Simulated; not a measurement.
# Carriers in Si3Ge (alloy, x = 0.25, one random ordering in a cell of 16 atoms, cell built by hand)

Aim: where do the bands of Si3Ge (alloy, x = 0.25, one random ordering in a cell of 16 atoms, cell built by hand) have their extrema, how heavy are electrons and holes, and what Seebeck coefficient follows?

Main program and level: unnamed code; DFT r2SCAN, scalar-relativistic, plane waves, PAW; PAW set soft_1.

The structure was built from a prototype and need not be the compound's stable phase.

### 1. Starting point

It takes space group C2 (No. 5, monoclinic). The conventional cell has a = 13.442 Å, b = 7.761 Å, c = 7.761 Å, α = 90.00°, β = 125.26°, γ = 90.00°. Si has 2 Ge at 2.38 Å and 2 Si at 2.38 Å nearest. Ge has 4 Si at 2.38 Å nearest. Si has 1 Ge at 2.38 Å and 3 Si at 2.38 Å nearest. Nearest to Ge lie 3 Si at 2.38 Å and 1 Ge at 2.38 Å. Nearest to Si lie 3 Si at 2.38 Å and 1 Ge at 2.38 Å. Nearest to Si lie 3 Si at 2.38 Å and 1 Ge at 2.38 Å. Farther neighbours are not listed.

Coordinates:

```cif
data_structure
_symmetry_space_group_name_H-M 'C2'
_symmetry_Int_Tables_number 5
_cell_length_a 13.4422
_cell_length_b 7.7608
_cell_length_c 7.7609
_cell_angle_alpha 90.000
_cell_angle_beta 125.264
_cell_angle_gamma 90.000
_cell_volume 661.06
loop_
_atom_site_label
_atom_site_type_symbol
_atom_site_symmetry_multiplicity
_atom_site_Wyckoff_symbol
_atom_site_fract_x
_atom_site_fract_y
_atom_site_fract_z
_atom_site_occupancy
Si1 Si 4 c 0.93750 0.06250 0.81250 1
Ge1 Ge 4 c 0.68750 0.81250 0.31250 1
Si2 Si 4 c 0.68750 0.81250 0.81250 1
Ge2 Ge 4 c 0.93750 0.06250 0.31250 1
Si3 Si 4 c 0.93750 0.56250 0.81250 1
Si4 Si 4 c 0.68750 0.31250 0.31250 1
Si5 Si 4 c 0.68750 0.31250 0.81250 1
Si6 Si 4 c 0.93750 0.56250 0.31250 1
```

### 2. A first look on a coarse mesh

A coarse mesh with broad smearing shows cheaply whether there is a gap and how far the cell is from rest. The later settings follow from it.

Input file input.yaml:

```yaml
crystal:
  lattice:
    - [6.721094, -3.880425, 0.0]
    - [6.721094, 3.880425, 0.0]
    - [-4.480729, 0.0, 6.336708]
  atoms:
    - { symbol: Si, position: [0.125, 0.0, 0.9375] }
    - { symbol: Ge, position: [0.125, 0.5, 0.9375] }
    - { symbol: Si, position: [0.125, 0.5, 0.4375] }
    - { symbol: Ge, position: [0.125, 0.0, 0.4375] }
    - { symbol: Si, position: [0.625, 0.5, 0.9375] }
    - { symbol: Si, position: [0.625, 0.0, 0.9375] }
    - { symbol: Si, position: [0.625, 0.0, 0.4375] }
    - { symbol: Si, position: [0.625, 0.5, 0.4375] }
    - { symbol: Si, position: [0.0, 0.375, 0.0625] }
    - { symbol: Si, position: [0.0, 0.875, 0.0625] }
    - { symbol: Ge, position: [0.0, 0.875, 0.5625] }
    - { symbol: Si, position: [0.0, 0.375, 0.5625] }
    - { symbol: Ge, position: [0.5, 0.875, 0.0625] }
    - { symbol: Si, position: [0.5, 0.375, 0.0625] }
    - { symbol: Si, position: [0.5, 0.375, 0.5625] }
    - { symbol: Si, position: [0.5, 0.875, 0.5625] }
kpoints:
  mp_grid: { grid: [4, 4, 4] }
hamiltonian:
  xc: r2scan
  pseudopotentials: { kind: paw, paw: { folder: soft_1 } }
scf:
  occupations: { method: gaussian, width: 0.1 }
output:
  forces: true
  stress: true
  eigenvalues: true
```

The run is started by

```
$ dft run input.yaml --threads 4 --pin off --max-ram 10240MiB --backend cpu --events-out ev --progress --plain --runs-dir out
```

Numbers of over 12 decimals in the logs are rounded to 6 here.

The log of the run:

```text
Engine: dft, x86_64-unknown-linux-gnu
Pseudopotentials: kind: paw
Pseudopotential: Si, paw, valence charge 4, recommended cutoff 500 eV (meta_gga), soft_1/Si.paw
Pseudopotential: Ge, paw, valence charge 14, recommended cutoff 500 eV (meta_gga), soft_1/Ge.paw
Functional definition: r2SCAN
  parameter k0 = 0.174
  parameter k1 = 0.065
  parameter a1 = 4.9479
  exchange = r2scan_x(k0 = k0, k1 = k1, a1 = a1)
  correlation = r2scan_c
Crystal: 16 atoms, lattice volume = 330.532 Å³
Basis set: ecut = 500 eV, 8393 PW (Γ), exchange–correlation on 240×240×240 points (64 copies of the dense FFT grid, shifted against one another)
Bands: 68, of which v1, the nominal top of the filled ones, is band 52 counted from 1 (51 counted from 0)
Symmetry: 2 space group operations
Space group: C2 (ITA 5), of the structure as read, at distance tolerance 6.9e-5 Å
k-points: 24 of 64 (time reversal used)
Non-local potential: Si, projectors of the file, l = 0: 2, l = 1: 2, l = 2: 1
Non-local potential: Ge, projectors of the file, l = 0: 2, l = 1: 2, l = 2: 3, l = 3: 1
PAW form: soft (Blöchl's): semilocal exchange-correlation on the pseudo side does not see the compensation charge
PAW frozen core: Si, regenerated for the run's functional (the file was generated under x = pbe(κ = 0.804, μ = 0.219515), c = pbe(β = 0.066725))
PAW frozen core: Ge, regenerated for the run's functional (the file was generated under x = pbe(κ = 0.804, μ = 0.219515), c = pbe(β = 0.066725))
PAW one-centre angular grid: Si, 302 points (default); XC on 160 Gauss nodes
PAW one-centre angular grid: Ge, 590 points (default); XC on 160 Gauss nodes
Initial density: superposition of atomic densities (chi_scale 0.1, normalization cell, long waves kept (reshape's long-wave potential 0.03 eV rms))
Initial wavefunctions: pseudopotential atomic-orbital guess
Functional: x = r2scan, c = r2scan; τ floored in thin density (d = 2e-4 eV/Å³)
SCF iter   1: F=—  HF=-24879.934383 eV  |F-HF|=—  |Δ(HF+E_count)|=         —  Δρ=4.41e-2  dr2=5.45e0  dr2_τ=8.69e-2  ethr=3.10e-3  ⟨swp⟩=10.5  Hψ=8485  notcnv=0
preconditioner: auto → Resta (q_TF=auto, 2.250 Å⁻¹)  ε∞=4.6  [insulator: Δε(μ)=0.866 eV  Ē_g=8.632 eV  σ=0.100 eV  W_gap=1.00  n_scr=58 (ndim 8)  ℏωp=16.3 eV  f_vac=0.000  D(μ)=0.00/eV (n_scr^D=0)  ε∞_Penn≈4.6]
SCF iter   2: F=—  HF=-24880.058668 eV  |F-HF|=—  |Δ(HF+E_count)|=   1.24e-1  Δρ=2.69e-2  dr2=2.10e0  dr2_τ=5.61e-3  ethr=3.10e-3  ⟨swp⟩=2.1  Hψ=2082  notcnv=0  defer=209
SCF iter   3: F=—  HF=-24880.239771 eV  |F-HF|=—  |Δ(HF+E_count)|=   1.81e-1  Δρ=2.44e-3  dr2=3.00e-2  dr2_τ=2.52e-4  ethr=2.02e-3  ⟨swp⟩=3.8  Hψ=2421  notcnv=0  defer=113
automatic band count: iteration 3 solves 64 bands in place of 68: the levels show a gap, and the empty bands left out lie too high to hold charge; the band table lists the bands solved (type scf.n_extra_bands for more)
SCF iter   4: F=—  HF=-24880.245006 eV  |F-HF|=—  |Δ(HF+E_count)|=   5.23e-3  Δρ=1.21e-3  dr2=4.38e-3  dr2_τ=5.05e-5  ethr=2.89e-5  ⟨swp⟩=2.0  Hψ=2671  notcnv=0  defer=113
SCF iter   5: F=—  HF=-24880.242653 eV  |F-HF|=—  |Δ(HF+E_count)|=   2.35e-3  Δρ=4.66e-4  dr2=6.31e-4  dr2_τ=1.11e-5  ethr=4.21e-6  ⟨swp⟩=2.0  Hψ=2671  notcnv=0  defer=113
SCF iter   6: F=—  HF=-24880.242908 eV  |F-HF|=—  |Δ(HF+E_count)|=   2.55e-4  Δρ=1.14e-4  dr2=4.19e-5  dr2_τ=3.81e-7  ethr=6.06e-7  ⟨swp⟩=2.0  Hψ=2668  notcnv=0  defer=113
SCF iter   7: F=—  HF=-24880.243020 eV  |F-HF|=—  |Δ(HF+E_count)|=   1.12e-4  Δρ=1.51e-5  dr2=5.92e-7  dr2_τ=7.66e-9  ethr=4.03e-8  ⟨swp⟩=2.0  Hψ=2784  notcnv=0  defer=113
SCF iter   8: F=—  HF=-24880.243020 eV  |F-HF|=—  |Δ(HF+E_count)|=   2.67e-7  Δρ=5.07e-6  dr2=6.43e-8  dr2_τ=8.20e-10  ethr=9.62e-11  ⟨swp⟩=14.1  Hψ=8224  notcnv=0
SCF iter   9: F=-24880.243020 eV  HF=-24880.243020 eV  |F-HF|=1.42e-9  |Δ(HF+E_count)|=   8.35e-8  Δρ=1.14e-6  dr2=3.34e-9  dr2_τ=8.14e-11  ethr=6.18e-11  ⟨swp⟩=4.0  Hψ=5224  notcnv=0
SCF 1 converged in 9 iterations: F = -24880.243020 eV  dr2 = 3.34e-9
  greatest PAW one-centre occupation: 0.998 electrons in one spin orbital (limit 2), on the Ge atom at site 10 (counted from 0), in its partial waves of l = 2
SCF converged after 9 iterations
Free energy (F): -24880.243020 eV
Harris-Foulkes:  -24880.243020 eV  (|F-HF|=1.42e-9)
Internal energy: -24880.243020 eV  (E = F + TS)
E sigma→0 (E₀):  -24880.243020 eV
Fermi energy:    7.148146 eV
--- Per-component energies (eV) ---
  E_band       = -639.968907
  E_kinetic    = 858.777380
  E_local      = -11345.101722  (includes V_loc(G=0)·N_el)
  E_nonlocal   = 1139.804789
  E_hartree    = 5392.974784
  E_xc         = -895.808052
  E_vxc        = -882.649219  (∫ρ·V_xc dr)
  E_paw        = -14327.508651  (= ΣΔE_a)
  E_vpaw       = -1234.610378  (= ΣTr[D̂ρ^β])
  E_aug_tail   = 0.000147  (compensation charges beyond the density's cutoff)
  E_vtau       = 37.860500  (kinetic-family band-sum trace: ∫τ·v_τ [+ j·A + Jᵃ·Aᵃ] dr)
  E_ewald      = -5698.121456
  E_core_change = -5.260240  (= ΣΔE_core)
  E_smearing   = -0.000000  (= −TS)
  E_closure    = 0.000000  (closes the sum)
  Σ components = -24880.243020   (vs F -24880.243020, Δ=0.00e0)
--- Forces (eV/Å), atoms counted from 1 ---
  atom   1  Si    -0.21513310     0.34588081     0.27472107
  atom   2  Ge     0.00902781     0.01589373    -0.01259329
  atom   3  Si    -0.21768122    -0.32115334    -0.13791058
  atom   4  Ge     0.45306812     0.01526408    -0.17008151
  atom   5  Si    -0.20033102    -0.34680365    -0.12355090
  atom   6  Si     0.40895659    -0.01505640    -0.13571738
  atom   7  Si    -0.20052890     0.32066805     0.28022263
  atom   8  Si     0.02582235    -0.01469278    -0.00006339
  atom   9  Si    -0.40895659    -0.01505640     0.13571738
  atom  10  Si     0.21513310     0.34588081    -0.27472107
  atom  11  Ge    -0.45306812     0.01526408     0.17008151
  atom  12  Si     0.20052890     0.32066805    -0.28022263
  atom  13  Ge    -0.00902781     0.01589373     0.01259329
  atom  14  Si     0.20033102    -0.34680365     0.12355090
  atom  15  Si    -0.02582235    -0.01469278     0.00006339
  atom  16  Si     0.21768122    -0.32115334     0.13791058
  max |Σ_I F_I| component: 1.01e-6 eV/Å
--- Stress (GPa, compression-positive) ---
        0.342790       0.000000      -0.014679
        0.000000       0.292989       0.000000
       -0.014679       0.000000       0.303319
  P = ⅓ Tr σ = 0.3130 GPa (3.130 kbar)
--- Band table (eV; the first three rows and the last of 24) ---
  k-point 0: bands = [... 48 lower, 5.4602, 6.7561, 6.7577, 6.7629, 7.5415, 7.5585, 7.6657, 7.6729, ... 8 higher]
  k-point 1: bands = [... 48 lower, 5.5486, 5.5490, 6.4402, 6.4408, 7.7881, 7.8584, 7.9406, 8.3642, ... 8 higher]
  k-point 2: bands = [... 48 lower, 5.9147, 5.9147, 5.9174, 5.9177, 8.3101, 8.3901, 8.4965, 8.5760, ... 8 higher]
  k-point 23: bands = [... 48 lower, 5.8766, 5.8772, 5.9553, 5.9572, 8.3747, 8.4243, 8.4965, 8.5076, ... 8 higher]
```

Run time: 67 s. Hardware: 4 threads of Intel Xeon at 2.50GHz (Skylake/Cascade Lake), shared host; peak memory 1.7 GiB; 3.2 min of CPU time.

This step gave:

- free energy: -24880.2430 eV
- pressure: 0.3130 GPa
- energy per atom: -1555.0152 eV
- volume per atom: 20.66 Å³/atom
- VBM k: 0, 0, 0
- CBM k: 0, 0, 0
- gap on the ground-state mesh: 0.7785 eV
- direct gap on the ground-state mesh: 0.7785 eV

Force by atom:

```csv
atom,x (eV/Å),y (eV/Å),z (eV/Å),size
Si1,-0.215,0.346,0.275,0.491
Ge2,0.009,0.016,-0.013,0.022
Si3,-0.218,-0.321,-0.138,0.412
Ge4,0.453,0.015,-0.170,0.484
Si5,-0.200,-0.347,-0.124,0.419
Si6,0.409,-0.015,-0.136,0.431
Si7,-0.201,0.321,0.280,0.471
Si8,0.026,-0.015,0.000,0.030
Si9,-0.409,-0.015,0.136,0.431
Si10,0.215,0.346,-0.275,0.491
Ge11,-0.453,0.015,0.170,0.484
Si12,0.201,0.321,-0.280,0.471
Ge13,-0.009,0.016,0.013,0.022
Si14,0.200,-0.347,0.124,0.419
Si15,-0.026,-0.015,0.000,0.030
Si16,0.218,-0.321,0.138,0.412
```

The cell starts near rest (0.3 GPa), and the mesh shows a gap of 0.78 eV.

### 3. Relaxation

Gaps and masses hang on the geometry, which is therefore relaxed at this level first.

input.yaml, as its differences from that of step 2:

```diff
@@ -28,3 +28,3 @@
 scf:
-  occupations: { method: gaussian, width: 0.1 }
+  occupations: { method: gaussian, width: 0.02 }
 output:
@@ -33 +33,6 @@
   eigenvalues: true
+relax:
+  adjacent_minimum: "off"
+  f_tol: 0.005
+  max_steps: 80
+  cell: { stress_tol: 0.05 }
```

The log of the run:

```text
[...]
Crystal: 16 atoms, lattice volume = 330.532 Å³
Basis set: ecut = 500 eV, 8393 PW (Γ), exchange–correlation on 240×240×240 points (64 copies of the dense FFT grid, shifted against one another)
Bands: 68, of which v1, the nominal top of the filled ones, is band 52 counted from 1 (51 counted from 0)
Symmetry: 2 space group operations
[...]
k-points: 24 of 64 (time reversal used)
[...]
SCF iter   1: F=—  HF=-24879.933932 eV  |F-HF|=—  |Δ(HF+E_count)|=         —  Δρ=4.40e-2  dr2=5.44e0  dr2_τ=8.68e-2  ethr=3.10e-3  ⟨swp⟩=8.2  Hψ=7884  notcnv=0  defer=24
[...]
SCF iter   9: F=-24880.243020 eV  HF=-24880.243020 eV  |F-HF|=5.37e-9  |Δ(HF+E_count)|=   6.26e-8  Δρ=1.28e-6  dr2=4.49e-9  dr2_τ=9.80e-11  ethr=5.82e-11  ⟨swp⟩=4.0  Hψ=5394  notcnv=0
SCF 1 converged in 9 iterations: F = -24880.243020 eV  dr2 = 4.49e-9
[...]
relax step   1: F+E_penalty+E_count = -24880.24301985 eV  Δ(F+E_penalty+E_count) = +0.000e0 eV  max|allowed force component| = 4.531e-1 eV/Å  Δτ_max = 0.0000 Å  P = +0.313 GPa  Ω = 330.532 Å³  (9 SCF iters, dr2 threshold 1.00e-7 eV, accepted)
Crystal: 16 atoms, lattice volume = 331.517 Å³
[...]
iter 1 solved again at ethr=1.54e-5 eV; its pass at ethr=3.10e-3 eV (dr2=1.61e-2 eV) is discarded
[...]
SCF iter   6: F=-24880.313164 eV  HF=-24880.313164 eV  |F-HF|=6.53e-8  |Δ(HF+E_count)|=   2.53e-6  Δρ=7.74e-6  dr2=2.15e-7  dr2_τ=1.87e-9  ethr=1.54e-9  ⟨swp⟩=11.3  Hψ=8794  notcnv=0
SCF 2 converged in 6 iterations: F = -24880.313164 eV  dr2 = 2.15e-7
relax step   2: F+E_penalty+E_count = -24880.31316359 eV  Δ(F+E_penalty+E_count) = -7.014e-2 eV  max|allowed force component| = 6.656e-2 eV/Å  Δτ_max = 0.0307 Å  P = +0.012 GPa  Ω = 331.517 Å³  energy of the carried Pulay correction = -1.273e-4 eV  (6 SCF iters, dr2 threshold 1.60e-6 eV, accepted)
Crystal: 16 atoms, lattice volume = 331.602 Å³
[...]
SCF iter   5: F=-24880.314880 eV  HF=-24880.314880 eV  |F-HF|=5.77e-8  |Δ(HF+E_count)|=   8.32e-7  Δρ=6.01e-6  dr2=1.66e-7  dr2_τ=1.08e-9  ethr=2.66e-10  ⟨swp⟩=13.3  Hψ=10103  notcnv=0
SCF 3 converged in 5 iterations: F = -24880.314880 eV  dr2 = 1.66e-7
relax step   3: F+E_penalty+E_count = -24880.31487964 eV  Δ(F+E_penalty+E_count) = -1.716e-3 eV  max|allowed force component| = 6.297e-3 eV/Å  Δτ_max = 0.0048 Å  P = -0.005 GPa  Ω = 331.602 Å³  energy of the carried Pulay correction = -1.383e-4 eV  (5 SCF iters, dr2 threshold 2.77e-7 eV, accepted)
[...]
relax step   4: F+E_penalty+E_count = -24880.31489682 eV  Δ(F+E_penalty+E_count) = -1.717e-5 eV  max|allowed force component| = 5.112e-4 eV/Å  Δτ_max = 0.0004 Å  P = -0.001 GPa  Ω = 331.588 Å³  energy of the carried Pulay correction = -1.365e-4 eV  (5 SCF iters, dr2 threshold 2.48e-9 eV, accepted)
[...]
SCF iter   1: F=—  HF=-24880.314982 eV  |F-HF|=—  |Δ(HF+E_count)|=         —  Δρ=3.28e-6  dr2=4.32e-9  dr2_τ=5.72e-9  ethr=3.77e-7  ⟨swp⟩=4.6  Hψ=12463  notcnv=0  defer=8
eigensolver tolerance schedule: the retry pair's looser diagonalisation over-reported the residual by 90627.60 of it (diagonalisation noise at an unbounded share of the residual, at the tolerance the schedule requests for it); recorded, not acted on — ethr = c·dr2/N_el stays at c = 1.0e-1
SCF iter   2: F=—  HF=-24880.315089 eV  |F-HF|=—  |Δ(HF+E_count)|=   1.08e-4  Δρ=1.76e-6  dr2=2.23e-9  dr2_τ=6.38e-10  ethr=4.16e-12  ⟨swp⟩=4.6  Hψ=4808  notcnv=0
[...]
SCF iter   4: F=-24880.315089 eV  HF=-24880.315089 eV  |F-HF|=1.78e-10  |Δ(HF+E_count)|=   1.47e-8  Δρ=1.60e-7  dr2=4.23e-11  dr2_τ=4.37e-12  ethr=1.00e-12  ⟨swp⟩=5.5  Hψ=7050  notcnv=0
SCF 5 converged in 4 iterations: F = -24880.315089 eV  dr2 = 4.23e-11
relax step   5: F+E_penalty+E_count = -24880.31508910 eV  Δ(F+E_penalty+E_count) = -1.923e-4 eV  max|allowed force component| = 5.110e-4 eV/Å  Δτ_max = 0.0000 Å  P = -0.000 GPa  Ω = 331.588 Å³  stress off target by 2.20e-3 GPa  SCF on the basis re-selected at this cell (its energy is not comparable with the rows above)  (4 SCF iters)
basis re-selected at this cell: Δ(F+E_penalty+E_count) = -1.923e-4 eV, ΔP = +0.000 GPa vs the last step (what re-selecting the basis moved, of the pressure what is left beyond the Pulay correction that the steps carried, after the strain that the cell walked since its last selection, with what the two solves' SCF thresholds leave and, on support functions, any second-order correction that the steps lacked; it is no m [...]
SCF converged after 4 iterations
Free energy (F): -24880.315089 eV
[...]
Internal energy: -24880.315089 eV  (E = F + TS)
E sigma→0 (E₀):  -24880.315089 eV
Fermi energy:    7.066609 eV
[...]
--- Forces (eV/Å), atoms counted from 1 ---
  atom   1  Si    -0.00001496     0.00003363     0.00009991
  atom   2  Ge    -0.00006364     0.00035477     0.00004541
  atom   3  Si     0.00008355     0.00004341    -0.00042690
  atom   4  Ge    -0.00038129    -0.00026646    -0.00035195
  atom   5  Si     0.00012740    -0.00020408    -0.00024907
  atom   6  Si     0.00012321    -0.00040307    -0.00013572
  atom   7  Si    -0.00004744     0.00051098    -0.00025141
  atom   8  Si     0.00032146    -0.00006964    -0.00012424
  atom   9  Si    -0.00012321    -0.00040307     0.00013572
  atom  10  Si     0.00001496     0.00003363    -0.00009991
  atom  11  Ge     0.00038129    -0.00026646     0.00035195
  atom  12  Si     0.00004744     0.00051098     0.00025141
  atom  13  Ge     0.00006364     0.00035477    -0.00004541
  atom  14  Si    -0.00012740    -0.00020408     0.00024907
  atom  15  Si    -0.00032146    -0.00006964     0.00012424
  atom  16  Si    -0.00008355     0.00004341     0.00042690
  max |Σ_I F_I| component: 9.04e-7 eV/Å
--- Stress (GPa, compression-positive) ---
       -0.001949       0.000000       0.001003
        0.000000      -0.001275      -0.000000
        0.001003      -0.000000       0.001857
  P = ⅓ Tr σ = -0.0005 GPa (-0.005 kbar)
--- Band table (eV; the first three rows and the last of 24) ---
  k-point 0: bands = [... 48 lower, 5.4990, 6.7093, 6.7166, 6.7263, 7.4069, 7.4163, 7.6007, 7.6174, ... 12 higher]
  k-point 1: bands = [... 48 lower, 5.5172, 5.5353, 6.3991, 6.4113, 7.6840, 7.7999, 7.9300, 8.2682, ... 12 higher]
  k-point 2: bands = [... 48 lower, 5.8750, 5.8751, 5.8839, 5.9034, 8.1765, 8.3078, 8.4510, 8.5604, ... 12 higher]
  k-point 23: bands = [... 48 lower, 5.8738, 5.8750, 5.8902, 5.8907, 8.3056, 8.3134, 8.4440, 8.4522, ... 12 higher]
--- Relaxed structure (4 steps of the walk, 4 accepted, 1 SCFs on fresh bases) ---
  F+E_penalty+E_count = -24880.31508910 eV   max|allowed force component| = 5.110e-4 eV/Å   (the final SCF, on the basis selected at the relaxed cell)
  cell:  # Å, volume = 331.5885 Å³
    - [6.727380, -3.884724, 0.000698209]
    - [6.727380, 3.884724, 0.000698209]
    - [-4.484261, 0.0, 6.343537]
  atoms:
    - { symbol: Si, position: [0.122442, 0.00259028, 0.940091] }
    - { symbol: Ge, position: [0.125061, 0.499939, 0.937365] }
    - { symbol: Si, position: [0.126193, 0.496068, 0.436242] }
    - { symbol: Ge, position: [0.126362, 0.0015532, 0.436124] }
    - { symbol: Si, position: [0.626243, 0.496117, 0.936309] }
    - { symbol: Si, position: [0.626253, 0.00145218, 0.936259] }
    - { symbol: Si, position: [0.622423, 0.0025476, 0.440027] }
    - { symbol: Si, position: [0.625185, 0.499896, 0.437370] }
    - { symbol: Si, position: [-0.00145218, 0.373747, 0.063741] }
    - { symbol: Si, position: [-0.00259028, 0.877558, 0.059909] }
    - { symbol: Ge, position: [-0.0015532, 0.873638, 0.563876] }
    - { symbol: Si, position: [-0.0025476, 0.377577, 0.559973] }
    - { symbol: Ge, position: [0.500061, 0.874939, 0.062635] }
    - { symbol: Si, position: [0.503883, 0.373757, 0.063691] }
    - { symbol: Si, position: [0.500104, 0.374815, 0.562630] }
    - { symbol: Si, position: [0.503932, 0.873807, 0.563758] }
```

Wall time 4.7 min (4 threads); peak memory 1.8 GiB.

The steps of the relaxation:

```csv
step,energy less that of the first step (eV),largest force component (eV/Å),pressure (GPa),volume (Å³)
1,0.0000,0.4531,0.31,330.53
2,-0.0701,0.0666,0.01,331.52
3,-0.0719,0.0063,0.00,331.60
4,-0.0719,0.0005,0.00,331.59
5*,-0.0721,0.0005,0.00,331.59
```

Relaxation steps marked * repeat the geometry before them on a plane-wave basis chosen anew for their cell, so energy and pressure can jump there.

Forces are held to the 2 operations that the run works with; a distortion that breaks them can't arise in this run.

```csv
cell as run,before,after,change
a (Å),7.761,7.768,+0.1 %
b (Å),7.761,7.768,+0.1 %
c (Å),7.761,7.768,+0.1 %
α (°),120.00,119.99,-0.0 %
β (°),120.00,119.99,-0.0 %
volume (Å³/atom),20.66,20.72,+0.3 %
```

The atoms that moved most (Å, as changes of fractional coordinates times the final cell):

```csv
atom,dx,dy,dz,length
Si10,0.011,0.020,-0.016,0.028
Si1,-0.011,0.020,0.016,0.028
Si12,0.012,0.020,-0.016,0.028
Si7,-0.012,0.020,0.016,0.028
Ge4,0.026,0.001,-0.009,0.027
Ge11,-0.026,0.001,0.009,0.027
Si9,-0.024,0.001,0.008,0.025
Si6,0.024,0.001,-0.008,0.025
```

This step gave:

| Property | Result |
| --- | --- |
| free energy | -24880.3151 eV |
| pressure | -4.56e-4 GPa |
| energy per atom | -1555.0197 eV |
| volume per atom | 20.72 Å³/atom |
| gap on the ground-state mesh | 0.6806 eV |
| direct gap on the ground-state mesh | 0.6806 eV |

The relaxation ends with a largest force component of 5.1e-4 eV/Å and a pressure of 0.00 GPa.

[end of part 1 of 3]

[Launcher and loader lines and one remark on files are left out of these logs.]

[Logs are printed without paths, hosts, clocks, repeated set-up lines and the standing remarks that a program may print on its own settings, such as how far it seeks lower states.]

[Hosts, paths, dates, database ids (printed as entryN), source tags and the programs' standing remarks are cut or masked in the printed files.]
